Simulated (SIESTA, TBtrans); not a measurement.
# 1 layer of 1T-HfS2 between Pb(111) leads, the lead typed as fcc (relaxed at zero bias, lead layers held): electron transport, first of a series, part 2 of 3

How does the conductance change along a series of junctions, the first being 1 layer of 1T-HfS2 between Pb(111) leads, the lead typed as fcc (relaxed at zero bias, lead layers held)? The current runs along the third cell vector; the first and last atoms are layers of the leads.

SIESTA 5.4.2 and TBtrans 5.4.2; PBE, numerical atomic orbitals (DZP), PseudoDojo norm-conserving files converted to PSML; Green functions with half-infinite leads (the session's first sound run).

So far. Step 2 (Relaxing the channel): The path lists 12 of the run's 13 geometries; the energy of the last one is missing from the table. From the first geometry to the last the energy changes by -0.222 eV. Step 3 (Bulk run of the lead): SIESTA lists orbital radii in bohr. The longest on the lead's atoms, 7.64 bohr, is 4.04 Å, so two such orbitals overlap up to 8.09 Å; the nearest atoms of layers two apart are 11.80 Å apart.

## Step 4: Self-consistent junction, 0 V, 15 atoms, case layers 1

This step: PBE, numerical atomic orbitals (DZP), PseudoDojo norm-conserving files converted to PSML; periodic run of the junction (SIESTA 5.4.2).

System of this step: 1 layer of 1T-HfS2 between Pb(111) leads, the lead typed as fcc as built, then relaxed. The cell holds 15 atoms: 12 Pb, 2 S and 1 Hf. Its edges and angles: a = 3.557 Å, b = 3.557 Å, c = 40.445 Å, α = 90.0°, β = 90.0°, γ = 60.0°. Regions: left electrode layer, 3 atoms (3 Pb); scattering region, 9 atoms (6 Pb, 2 S and 1 Hf); right electrode layer, 3 atoms (3 Pb). The structure's axis is c.

The junction runs as a periodic cell, and its Hamiltonian is saved for the transmission.

Contents of DEV.fdf:

```
SystemLabel DEV
NumberOfAtoms 15
NumberOfSpecies 3
%block ChemicalSpeciesLabel
  1 82 Pb
  2 16 S
  3 72 Hf
%endblock ChemicalSpeciesLabel
LatticeConstant 1.0 Ang
%block LatticeVectors
  3.556747 0.000000 0.000000
  1.778374 3.080233 0.000000
  0.000000 0.000000 40.444790
%endblock LatticeVectors
AtomicCoordinatesFormat Ang
%block AtomicCoordinatesAndAtomicSpecies
  0.000000 0.000000 1.452036 1
  1.778374 1.026744 4.356108 1
  3.556747 2.053489 7.260180 1
  -0.000001 -0.000001 10.283018 1
  1.778387 1.026745 13.030700 1
  3.556742 2.053485 15.693812 1
  -0.000006 -0.000004 18.702239 2
  1.778373 1.026744 20.222451 3
  3.556739 2.053484 21.742467 2
  0.000007 0.000004 24.750551 1
  1.778373 1.026744 27.413754 1
  3.556751 2.053491 30.161333 1
  0.000000 0.000000 33.184611 1
  1.778374 1.026744 36.088683 1
  3.556747 2.053489 38.992754 1
%endblock AtomicCoordinatesAndAtomicSpecies
XC.Functional GGA
XC.Authors PBE
PAO.BasisSize DZP
PAO.EnergyShift 0.01 Ry
PAO.SplitNorm 0.15
Mesh.Cutoff 250 Ry
ElectronicTemperature 300 K
Spin non-polarized
MaxSCFIterations 200
SCF.MustConverge true
SCF.DM.Tolerance 0.0001
SCF.H.Tolerance 0.001 eV
SCF.Mixer.Method Pulay
SCF.Mixer.Weight 0.05
SCF.Mixer.History 10
WriteMullikenPop 1
%block kgrid.MonkhorstPack
  8 0 0 0.0
  0 8 0 0.0
  0 0 2 0.0
%endblock kgrid.MonkhorstPack
%block TS.Elecs
  Left
  Right
%endblock TS.Elecs
%block TS.Elec.Left
  HS ELEC.TSHS
  DM-init bulk
  chemical-potential Left
  semi-inf-direction -A3
  electrode-position 1
  bulk true
  Eta 0.0001 eV
  Out-of-core true
  tbt.Out-of-core false
%endblock TS.Elec.Left
%block TS.Elec.Right
  HS ELEC.TSHS
  DM-init bulk
  chemical-potential Right
  semi-inf-direction +A3
  electrode-position end -1
  bulk true
  Eta 0.0001 eV
  Out-of-core true
  tbt.Out-of-core false
%endblock TS.Elec.Right
%block TS.ChemPots
  Left
  Right
%endblock TS.ChemPots
%block TS.ChemPot.Left
  mu V/2
  contour.eq
    begin
      C-Left
      T-Left
    end
%endblock TS.ChemPot.Left
%block TS.Contour.C-Left
  part circle
  from -90.0 eV + V/2 to -10 kT + V/2
  points 40
  method g-legendre
%endblock TS.Contour.C-Left
%block TS.Contour.T-Left
  part tail
  from prev to inf
  points 10
  method g-fermi
%endblock TS.Contour.T-Left
%block TS.ChemPot.Right
  mu -V/2
  contour.eq
    begin
      C-Right
      T-Right
    end
%endblock TS.ChemPot.Right
%block TS.Contour.C-Right
  part circle
  from -90.0 eV - V/2 to -10 kT - V/2
  points 40
  method g-legendre
%endblock TS.Contour.C-Right
%block TS.Contour.T-Right
  part tail
  from prev to inf
  points 10
  method g-fermi
%endblock TS.Contour.T-Right
TS.Elecs.Neglect.Principal true
TS.Contours.Eq.Pole 2.5 eV
%block TS.Contours.nEq
  neq
%endblock TS.Contours.nEq
%block TS.Contour.nEq.neq
  part line
  from -|V|/2 - 5 kT to |V|/2 + 5 kT
  delta 0.02 eV
  method mid-rule
%endblock TS.Contour.nEq.neq
Diag.ParallelOverK true
SaveElectrostaticPotential true
DM.UseSaveDM true
SolutionMethod diagon
TS.HS.Save true
```

The run is started by

```
$ OMP_NUM_THREADS=1 mpirun -n 4 siesta DEV.fdf > s0.scf0.out
```

The log of the run:

```text
[set-up: chosen lines alone; mixer, timer, moment and ruler lines and repeats of a warning are left out throughout]
                           *  WELCOME TO SIESTA  *
reinit: Reading from file DEV.fdf
reinit: System Label: DEV
Semicore shell(s) with 10 electrons included in the valence for Pb
Semicore shell(s) with  8 electrons included in the valence for Hf
# WARNING: This information might be incomplete!
siesta: System type = bulk
initatomlists: Number of atoms, orbitals, and projectors:     15   261   284
redata: Spin configuration                          = none
redata: Mesh Cutoff                                 =   250.0000 Ry
redata: Max. number of SCF Iter                     =      200
Total number of electrons:   192.000000
siesta: k-grid: Number of k-points = 77
Attempting to read DM from file... Failed...
InitMesh: MESH = 30 x 30 x 400 = 360000
InitMesh: Mesh cutoff (required, used) =   250.000   262.167 Ry
[...]
iscf     Eharris(eV)        E_KS(eV)     FreeEng(eV)     dDmax    Ef(eV) dHmax(eV)
   scf:    1   -25110.126965   -25105.354236   -25105.373010  1.338118 -2.885431 18.155034
   scf:    2   -25077.037023   -25098.272443   -25098.284302  0.082190 -2.936090 27.228521
   scf:    3   -25108.258446   -25107.606309   -25107.623765  0.046905 -2.917886  7.261860
   scf:    4   -25109.372894   -25108.532919   -25108.550067  0.031457 -2.943248  6.141171
   scf:    5   -25111.332753   -25110.124951   -25110.141973  0.081179 -3.011246  2.654492
   scf:    6   -25111.507828   -25110.953338   -25110.971034  0.071077 -3.099380  2.349037
   scf:    7   -25111.279338   -25111.206969   -25111.224404  0.031603 -3.154839  2.011716
   scf:    8   -25111.120468   -25111.258114   -25111.275479  0.019244 -3.176153  2.533966
   scf:    9   -25111.077514   -25111.189952   -25111.207151  0.012087 -3.191502  3.859651
   scf:   10   -25104.827845   -25109.548019   -25109.562246  0.037626 -3.202680 12.708691
   scf:   11   -25111.306589   -25111.381917   -25111.399405  0.026827 -3.215392  0.466762
   scf:   12   -25111.389448   -25111.386250   -25111.403765  0.004638 -3.214346  0.353282
   scf:   13   -25111.390085   -25111.388887   -25111.406435  0.003611 -3.214365  0.071514
   scf:   14   -25111.389547   -25111.389275   -25111.406855  0.001804 -3.214814  0.061520
   scf:   15   -25111.389788   -25111.389596   -25111.407213  0.001489 -3.215675  0.025417
   scf:   16   -25111.389664   -25111.389634   -25111.407259  0.000586 -3.215734  0.014673
   scf:   17   -25111.389707   -25111.389678   -25111.407309  0.000717 -3.215736  0.009779
   scf:   18   -25111.389688   -25111.389684   -25111.407318  0.000264 -3.215798  0.006504
   scf:   19   -25111.389689   -25111.389687   -25111.407321  0.000061 -3.215956  0.008738
   scf:   20   -25111.389687   -25111.389687   -25111.407321  0.000051 -3.215929  0.005282
   scf:   21   -25111.389688   -25111.389688   -25111.407326  0.000264 -3.216449  0.001572
   scf:   22   -25111.389688   -25111.389688   -25111.407326  0.000038 -3.216485  0.001572
   scf:   23   -25111.389687   -25111.389687   -25111.407327  0.000044 -3.216526  0.001608
   scf:   24   -25111.389685   -25111.389686   -25111.407327  0.000054 -3.216547  0.001152
   scf:   25   -25111.389681   -25111.389683   -25111.407327  0.000093 -3.216634  0.000646
SCF Convergence by DM+H criterion
max |DM_out - DM_in|         :     0.0000934177
max |H_out - H_in|      (eV) :     0.0006456375
SCF cycle converged after 25 iterations
[...]
siesta: E_KS(eV) =           -25111.3897
[...]
Max    0.466816    constrained
[...]
siesta: Final energy (eV):
siesta:  Band Struct. =   -3346.238772
siesta:       Kinetic =   11808.692422
siesta:       Hartree =    4946.859697
siesta:         Edftu =       0.000000
siesta:       Eso     =       0.000000
siesta:    Ext. field =       0.000000
siesta:         Exch. =   -6619.050465
siesta:         Corr. =    -459.254940
siesta:     Bulk bias =       0.000000
siesta:   Exch.-corr. =   -7078.305405
siesta:  Ion-electron =  -20935.485847
siesta:       Ion-ion =  -13853.150551
siesta:       Ekinion =       0.000000
siesta: D3 dispersion =       0.000000
siesta:         Total =  -25111.389683
siesta:         Fermi =      -3.216634
siesta: Atomic forces (eV/Ang):
siesta:      1    0.000005    0.000003    0.003307
siesta:      2    0.000000    0.000001    0.036372
siesta:      3   -0.000001   -0.000002    0.052182
siesta:      4    0.000004   -0.000002   -0.362025
siesta:      5   -0.000016   -0.000002   -0.120160
siesta:      6    0.000008    0.000001    0.466816
siesta:      7    0.000070    0.000043    0.033684
siesta:      8   -0.000037   -0.000023   -0.002032
siesta:      9   -0.000036   -0.000022   -0.031881
siesta:     10   -0.000042   -0.000024   -0.466113
siesta:     11    0.000005    0.000003    0.120057
siesta:     12    0.000001    0.000000    0.362271
siesta:     13    0.000002    0.000001   -0.052618
siesta:     14   -0.000001    0.000000   -0.036468
siesta:     15   -0.000005   -0.000003   -0.003323
siesta: ----------------------------------------
siesta:    Tot   -0.000043   -0.000026    0.000069
[...]
WARNING: BASIS_ENTHALPY and BASIS_HARRIS_ENTHALPY files are deprecated. They will be removed in future releases.
[...]
Mulliken Atomic Populations:
Atom #   charge [q] valence [e]  Species
     1    -0.001342   14.001342  Pb
     2     0.001688   13.998312  Pb
     3    -0.001259   14.001259  Pb
     4     0.007348   13.992652  Pb
     5    -0.028922   14.028922  Pb
     6    -0.027176   14.027176  Pb
     7    -0.101754    6.101754  S
     8     0.302927   11.697073  Hf
     9    -0.101820    6.101820  S
    10    -0.027221   14.027221  Pb
    11    -0.028914   14.028914  Pb
    12     0.007357   13.992643  Pb
    13    -0.001249   14.001249  Pb
    14     0.001681   13.998319  Pb
    15    -0.001344   14.001344  Pb
--------------------
 Total     0.000000
[...]
Job completed
Job completed
```

Elapsed: 64 s, on 4 MPI ranks of Arm Neoverse V1, shared host; peak memory 1 GiB.

This step gave:

| Property | Result |
| --- | --- |
| free energy | -25111.4073 eV |
| Fermi energy | -3.217 eV |
| orbitals | 261 |
| lead step | 0.02516 eV |

This run is periodic; the leads' self-energies come in only at the next step. Counted from each run's Fermi level, the end layer's on-site energies lie 0.025 eV from those of the bulk electrode, a small step on average. The largest force on an atom between the electrode layers is 0.47 eV/Å.

## Step 5: Transmission at zero bias, 15 atoms, case layers 1

This step: PBE, numerical atomic orbitals (DZP), PseudoDojo norm-conserving files converted to PSML; Hamiltonian of the periodic cell between leads' self-energies (TBtrans 5.4.2).

T(E) comes from the Green function of the saved Hamiltonian with both leads attached, energy by energy.

Contents of TBT.fdf:

```
TS.Voltage 0 eV
TBT.HS DEV.TSHS
%block TBT.k
  14 0 0 0.0
  0 14 0 0.0
  0 0 1 0.0
%endblock TBT.k
%block TBT.Contour.line
  from -1.02 eV to 1.02 eV
  delta 0.04 eV
  method mid-rule
%endblock TBT.Contour.line
TBT.T.Bulk true
TBT.DOS.Gf true
TBT.T.Eig 0
TBT.Elecs.Eta 0.0001 eV
%include DEV.fdf
```

The run is started by

```
$ OMP_NUM_THREADS=1 mpirun -n 4 tbtrans TBT.fdf > s0.tbt0.out
```

The log of the run:

```text
[set-up: chosen lines alone; mixer, timer, moment and ruler lines and repeats of a warning are left out throughout]
                           *  WELCOME TO TBtrans  *
reinit: Reading from file TBT.fdf
reinit: System Label: DEV
tbt: Number of transport k-points = 100
tbt: Electronic temperature (reference)             =  300.0000 K
tbt: No applied bias
tbt:           >> Electrodes <<
tbt: >> Left
tbt:   Chemical shift                               =    0.000000 eV
tbt:   Electronic temperature                       =  300.000000 K
tbt:   Electrode self-energy imaginary Eta          =  0.1000E-03 eV
tbt: >> Right
tbt:   Chemical shift                               =    0.000000 eV
tbt:   Electronic temperature                       =  300.000000 K
tbt:   Electrode self-energy imaginary Eta          =  0.1000E-03 eV
ts:              >> TBtrans contour <<
 Left principal cell is perfect!
 Right principal cell is perfect!
Region (9): [A]-device
  [ 4 -- 12 ]
  [ 1 -- 3 ]
  [ 4 -- 5 ]
  [ 13 -- 15 ]
  [ 11 -- 12 ]
Region (4): [TRI] device region
tbt: [memory] sum of electrode and sparse: 5.541 MB
tbt: Estimated file size of DEV.TBT.nc: 5.144 MB
[...]
Currents (ensure entire Fermi function window):
Left -> Right, V [V] / I [A]:  0.00000     V /  0.00000     A
Left -> Right, V [V] / P [W]:  0.00000     V /  0.00000     W
```

The job ended after 31 s (4 MPI ranks; peak memory 0.18 GiB).

Numbers from this step:

| Quantity | Value |
| --- | --- |
| transmission at the Fermi level | 0.1600 |
| open channels of the lead | 1.229 |
| conductance | 0.1606 G₀ |
| conductance per area | 1.14e14 S/m² |
| thermopower | -14.59 μV/K |

One spin. The transmission by energy, zero at the Fermi level:

energy (eV), transmission and a bar from the least value:
```
   -1.000      0.034 
   -0.920      0.034 
   -0.880      0.034 
   -0.800      0.036 
   -0.720      0.036 
   -0.640      0.037 
   -0.600      0.037 
   -0.520      0.043 #
   -0.440      0.054 ##
   -0.360      0.081 ######
   -0.320      0.089 ######
   -0.240      0.088 ######
   -0.160      0.108 #########
   -0.120      0.122 ##########
   -0.040      0.147 #############
    0.000      0.160 ###############
    0.040      0.175 #################
    0.120      0.196 ###################
    0.160      0.194 ###################
    0.240      0.173 ################
    0.320      0.145 #############
    0.360      0.142 #############
    0.440      0.175 #################
    0.520      0.281 #############################
    0.600      0.229 #######################
    0.640      0.221 ######################
    0.720      0.203 ####################
    0.800      0.197 ###################
    0.880      0.265 ###########################
    0.920      0.291 ##############################
    1.000      0.264 ###########################
```

At the mean Fermi level; k in fractions of b1, b2. Transmission by k, the first 40 of 100 rows:

```csv
k1,k2,weight,t
-0.4286,1.17e-17,0.0102,0.06713
-0.3571,2.10e-17,0.0102,0.4919
-0.2857,2.23e-17,0.0102,0.349
-0.2143,5.85e-18,0.0102,0.04381
-0.1429,1.11e-17,0.0102,0.2227
-0.07143,5.57e-18,0.0102,0.04362
0,0,0.005102,0.1562
0.5,-1.85e-17,0.005102,1.68e-11
-0.4286,0.07143,0.0102,0.08363
-0.3571,0.07143,0.0102,0.8762
-0.2857,0.07143,0.0102,0.2823
-0.2143,0.07143,0.0102,0.03741
-0.1429,0.07143,0.0102,0.09265
-0.07143,0.07143,0.0102,0.3266
0,0.07143,0.0102,0.04362
0.07143,0.07143,0.0102,0.04362
0.1429,0.07143,0.0102,0.3266
0.2143,0.07143,0.0102,0.09266
0.2857,0.07143,0.0102,0.03741
0.3571,0.07143,0.0102,0.2823
0.4286,0.07143,0.0102,0.8763
0.5,0.07143,0.0102,0.08363
-0.4286,0.1429,0.0102,2.58e-5
-0.3571,0.1429,0.0102,0.2437
-0.2857,0.1429,0.0102,0.04108
-0.2143,0.1429,0.0102,0.0306
-0.1429,0.1429,0.0102,0.01548
-0.07143,0.1429,0.0102,0.09265
0,0.1429,0.0102,0.2227
0.07143,0.1429,0.0102,0.3266
0.1429,0.1429,0.0102,0.2227
0.2143,0.1429,0.0102,0.09266
0.2857,0.1429,0.0102,0.01548
0.3571,0.1429,0.0102,0.0306
0.4286,0.1429,0.0102,0.04108
0.5,0.1429,0.0102,0.2438
-0.4286,0.2143,0.0102,0.121
-0.3571,0.2143,0.0102,0.121
-0.2857,0.2143,0.0102,0.001144
-0.2143,0.2143,0.0102,0.001126
```

Mulliken DOS an atom, one spin over height of the atomic layer and energy from the Fermi level.

Values in states/eV, 22 rows by 9 columns, each cell a mean:
```
0.64 0.23 0.30 0.12 0.68 0.12 0.30 0.24 0.65
0.70 0.24 0.31 0.12 0.61 0.12 0.31 0.24 0.72
0.63 0.25 0.31 0.09 0.45 0.09 0.31 0.25 0.65
0.68 0.24 0.32 0.09 0.38 0.09 0.32 0.24 0.66
0.94 0.26 0.35 0.10 0.40 0.10 0.35 0.26 0.91
0.86 0.27 0.36 0.14 0.62 0.14 0.36 0.27 0.85
0.73 0.25 0.33 0.08 0.33 0.08 0.33 0.25 0.73
0.57 0.21 0.28 0.06 0.24 0.06 0.28 0.21 0.56
0.52 0.21 0.27 0.07 0.27 0.07 0.27 0.21 0.51
0.52 0.20 0.26 0.07 0.29 0.07 0.26 0.20 0.51
0.54 0.20 0.26 0.07 0.27 0.07 0.26 0.20 0.53
0.54 0.20 0.26 0.06 0.24 0.06 0.26 0.20 0.53
0.62 0.20 0.25 0.05 0.21 0.05 0.25 0.20 0.58
1.26 0.21 0.27 0.04 0.14 0.04 0.27 0.21 1.49
0.72 0.21 0.27 0.04 0.16 0.04 0.27 0.21 0.73
0.82 0.22 0.29 0.03 0.10 0.03 0.29 0.22 0.81
0.87 0.23 0.29 0.02 0.05 0.02 0.29 0.23 0.86
0.85 0.24 0.28 0.02 0.04 0.02 0.28 0.24 0.84
0.79 0.25 0.27 0.02 0.04 0.02 0.27 0.25 0.78
1.11 1.06 0.83 0.04 0.07 0.04 0.83 1.06 1.11
0.60 0.21 0.22 0.02 0.03 0.02 0.22 0.21 0.60
0.52 0.20 0.20 0.02 0.03 0.02 0.20 0.20 0.51
```
Columns: height of the atomic layer (Å) from 10.3 to 30.2 (not evenly spaced); rows upwards: energy from the Fermi level (eV) from -1 to 1.

One spin. The open channels of the lead by energy, zero at the Fermi level:

```csv
energy (eV),open channels of the lead
-1.000,1.05
-0.960,1.05
-0.880,1.05
-0.840,1.05
-0.800,1.05
-0.720,1.14
-0.680,1.20
-0.640,1.23
-0.560,1.29
-0.520,1.29
-0.440,1.26
-0.400,1.26
-0.360,1.26
-0.280,1.11
-0.240,1.17
-0.200,1.17
-0.120,1.23
-0.080,1.23
-0.040,1.23
0.000,1.23
0.040,1.29
0.080,1.29
0.120,1.26
0.200,1.26
0.240,1.26
0.280,1.26
0.360,1.35
0.400,1.35
0.440,1.38
0.520,1.44
0.560,1.44
0.640,1.38
0.680,1.32
0.720,1.32
0.800,1.41
0.840,1.41
0.880,1.47
0.960,1.54
1.000,1.54
```

One spin; device region. Table of density of states, device by energy, zero at the Fermi level; read off at these points:

```csv
energy (eV),"density of states, device (states/eV)"
-1.000,1.83
-0.920,2.02
-0.800,11.1
-0.720,2.64
-0.600,2.83
-0.520,2.87
-0.440,2.80
-0.320,2.71
-0.240,5.38
-0.160,2.33
-0.040,2.33
0.000,2.38
0.040,2.39
0.160,2.35
0.240,2.37
0.320,2.41
0.440,3.34
0.520,4.12
0.600,3.66
0.720,2.74
0.800,3.14
0.880,3.50
0.920,3.39
1.000,3.43
```

The conductance is 0.161 G0. The thermopower is negative, since T(E) rises through the Fermi level. The layers next to the electrodes carry up to 2.8 times the density of states of their neighbours, as a mean over the energy window, which a clean join to the bulk electrodes would not give, so these densities of states aren't the junction's own. In two junctions of this kind that were run again with their own Hamiltonian in the electrode layers, the excess vanished and the conductance moved by 4 and 5 % (one of them with a smaller broadening too); single k-points can move more. By hand: With G0 = 2e²/h = 77.48 µS, G = 0.161 × 77.48 µS = 12.4 µS, a resistance of 80.4 kΩ a cell. Mott's formula S = −(π²k²T/3e) d ln T/dE has the factor 7.33 µV/K × eV at 300 K; T(−0.05 eV) = 0.1442 and T(+0.05 eV) = 0.1785 give a slope of 2.13 per eV and S ≈ -15.6 µV/K, against -14.6 from the full integral. Per area that is a resistance of 0.00881 Ω µm², or 7.67 fΩ m² once the contact resistance of the lead's 1.248 channels (thermal mean) is taken off.

## Step 6: Self-consistent junction, 0 V, 18 atoms, case layers 2

This step: PBE, numerical atomic orbitals (DZP), PseudoDojo norm-conserving files converted to PSML; periodic run of the junction (SIESTA 5.4.2).

System of this step: 2 layers of 1T-HfS2 between Pb(111) leads, the lead typed as fcc as built, then relaxed. The cell holds 18 atoms: 12 Pb, 4 S and 2 Hf. Its edges and angles: a = 3.557 Å, b = 3.557 Å, c = 46.295 Å, α = 90.0°, β = 90.0°, γ = 60.0°. Regions: left electrode layer, 3 atoms (3 Pb); scattering region, 12 atoms (6 Pb, 4 S and 2 Hf); right electrode layer, 3 atoms (3 Pb). The structure's axis is c.

Changed here: layers 2.

Changes to DEV.fdf since step 4:

```diff
@@ -1,3 +1,3 @@
 SystemLabel DEV
-NumberOfAtoms 15
+NumberOfAtoms 18
 NumberOfSpecies 3
@@ -12,3 +12,3 @@
   1.778374 3.080233 0.000000
-  0.000000 0.000000 40.444790
+  0.000000 0.000000 46.294790
 %endblock LatticeVectors
@@ -19,14 +19,17 @@
   3.556747 2.053489 7.260180 1
-  -0.000001 -0.000001 10.283018 1
-  1.778387 1.026745 13.030700 1
-  3.556742 2.053485 15.693812 1
-  -0.000006 -0.000004 18.702239 2
-  1.778373 1.026744 20.222451 3
-  3.556739 2.053484 21.742467 2
-  0.000007 0.000004 24.750551 1
-  1.778373 1.026744 27.413754 1
-  3.556751 2.053491 30.161333 1
-  0.000000 0.000000 33.184611 1
-  1.778374 1.026744 36.088683 1
-  3.556747 2.053489 38.992754 1
+  0.000000 0.000000 10.287958 1
+  1.778378 1.026747 13.038396 1
+  3.556732 2.053480 15.726799 1
+  0.000010 0.000005 18.648881 2
+  1.778408 1.026759 20.194894 3
+  3.556847 2.053533 21.669188 2
+  -0.000073 -0.000041 24.626627 2
+  1.778394 1.026751 26.100458 3
+  3.556735 2.053484 27.644870 2
+  0.000020 0.000008 30.573026 1
+  1.778401 1.026734 33.262429 1
+  3.556750 2.053485 36.012213 1
+  0.000000 0.000000 39.034611 1
+  1.778374 1.026744 41.938683 1
+  3.556747 2.053489 44.842754 1
 %endblock AtomicCoordinatesAndAtomicSpecies
```

The run is started by

```
$ OMP_NUM_THREADS=1 mpirun -n 4 siesta DEV.fdf > s1.scf0.out
```

The log of the run:

```text
[...]
initatomlists: Number of atoms, orbitals, and projectors:     18   306   352
siesta: k-grid: Number of k-points = 77
Attempting to read DM from file... Failed...
InitMesh: MESH = 30 x 30 x 450 = 405000
[...]
iscf     Eharris(eV)        E_KS(eV)     FreeEng(eV)     dDmax    Ef(eV) dHmax(eV)
[...]
scf:   25   -27250.319140   -27250.319141   -27250.338997  0.000028 -3.293169  0.003204
   scf:   26   -27250.319138   -27250.319139   -27250.338998  0.000074 -3.293183  0.002342
   scf:   27   -27250.319135   -27250.319137   -27250.338998  0.000088 -3.293201  0.001370
   scf:   28   -27250.319133   -27250.319135   -27250.338998  0.000062 -3.293218  0.000656
[...]
SCF Convergence by DM+H criterion
max |DM_out - DM_in|         :     0.0000621782
max |H_out - H_in|      (eV) :     0.0006564169
SCF cycle converged after 28 iterations
siesta:         Total =  -27250.319135
siesta:         Fermi =      -3.293218
Job completed
```

Run time: 96 s. Hardware: 4 MPI ranks; peak memory 1.1 GiB.

Numbers from this step:

```
free energy  : -27250.3390 eV
Fermi energy : -3.293 eV
orbitals     : 306
lead step    : 0.02088 eV
```

Counted from each run's Fermi level, the end layer's on-site energies lie 0.021 eV from those of the bulk electrode, a small step on average. The largest force on an atom between the electrode layers is 0.40 eV/Å.

(Continued in part 3 of 3.)

[Logs are printed without paths, hosts, clocks, repeated set-up lines and the standing remarks that a program may print on its own settings, such as how far it seeks lower states.]

[Hosts, paths, dates, database ids (printed as entryN), source tags and the programs' standing remarks are cut or masked in the printed files.]

[The hand estimate by Mott's formula is printed only where it lies within 25 % of the full integral.]
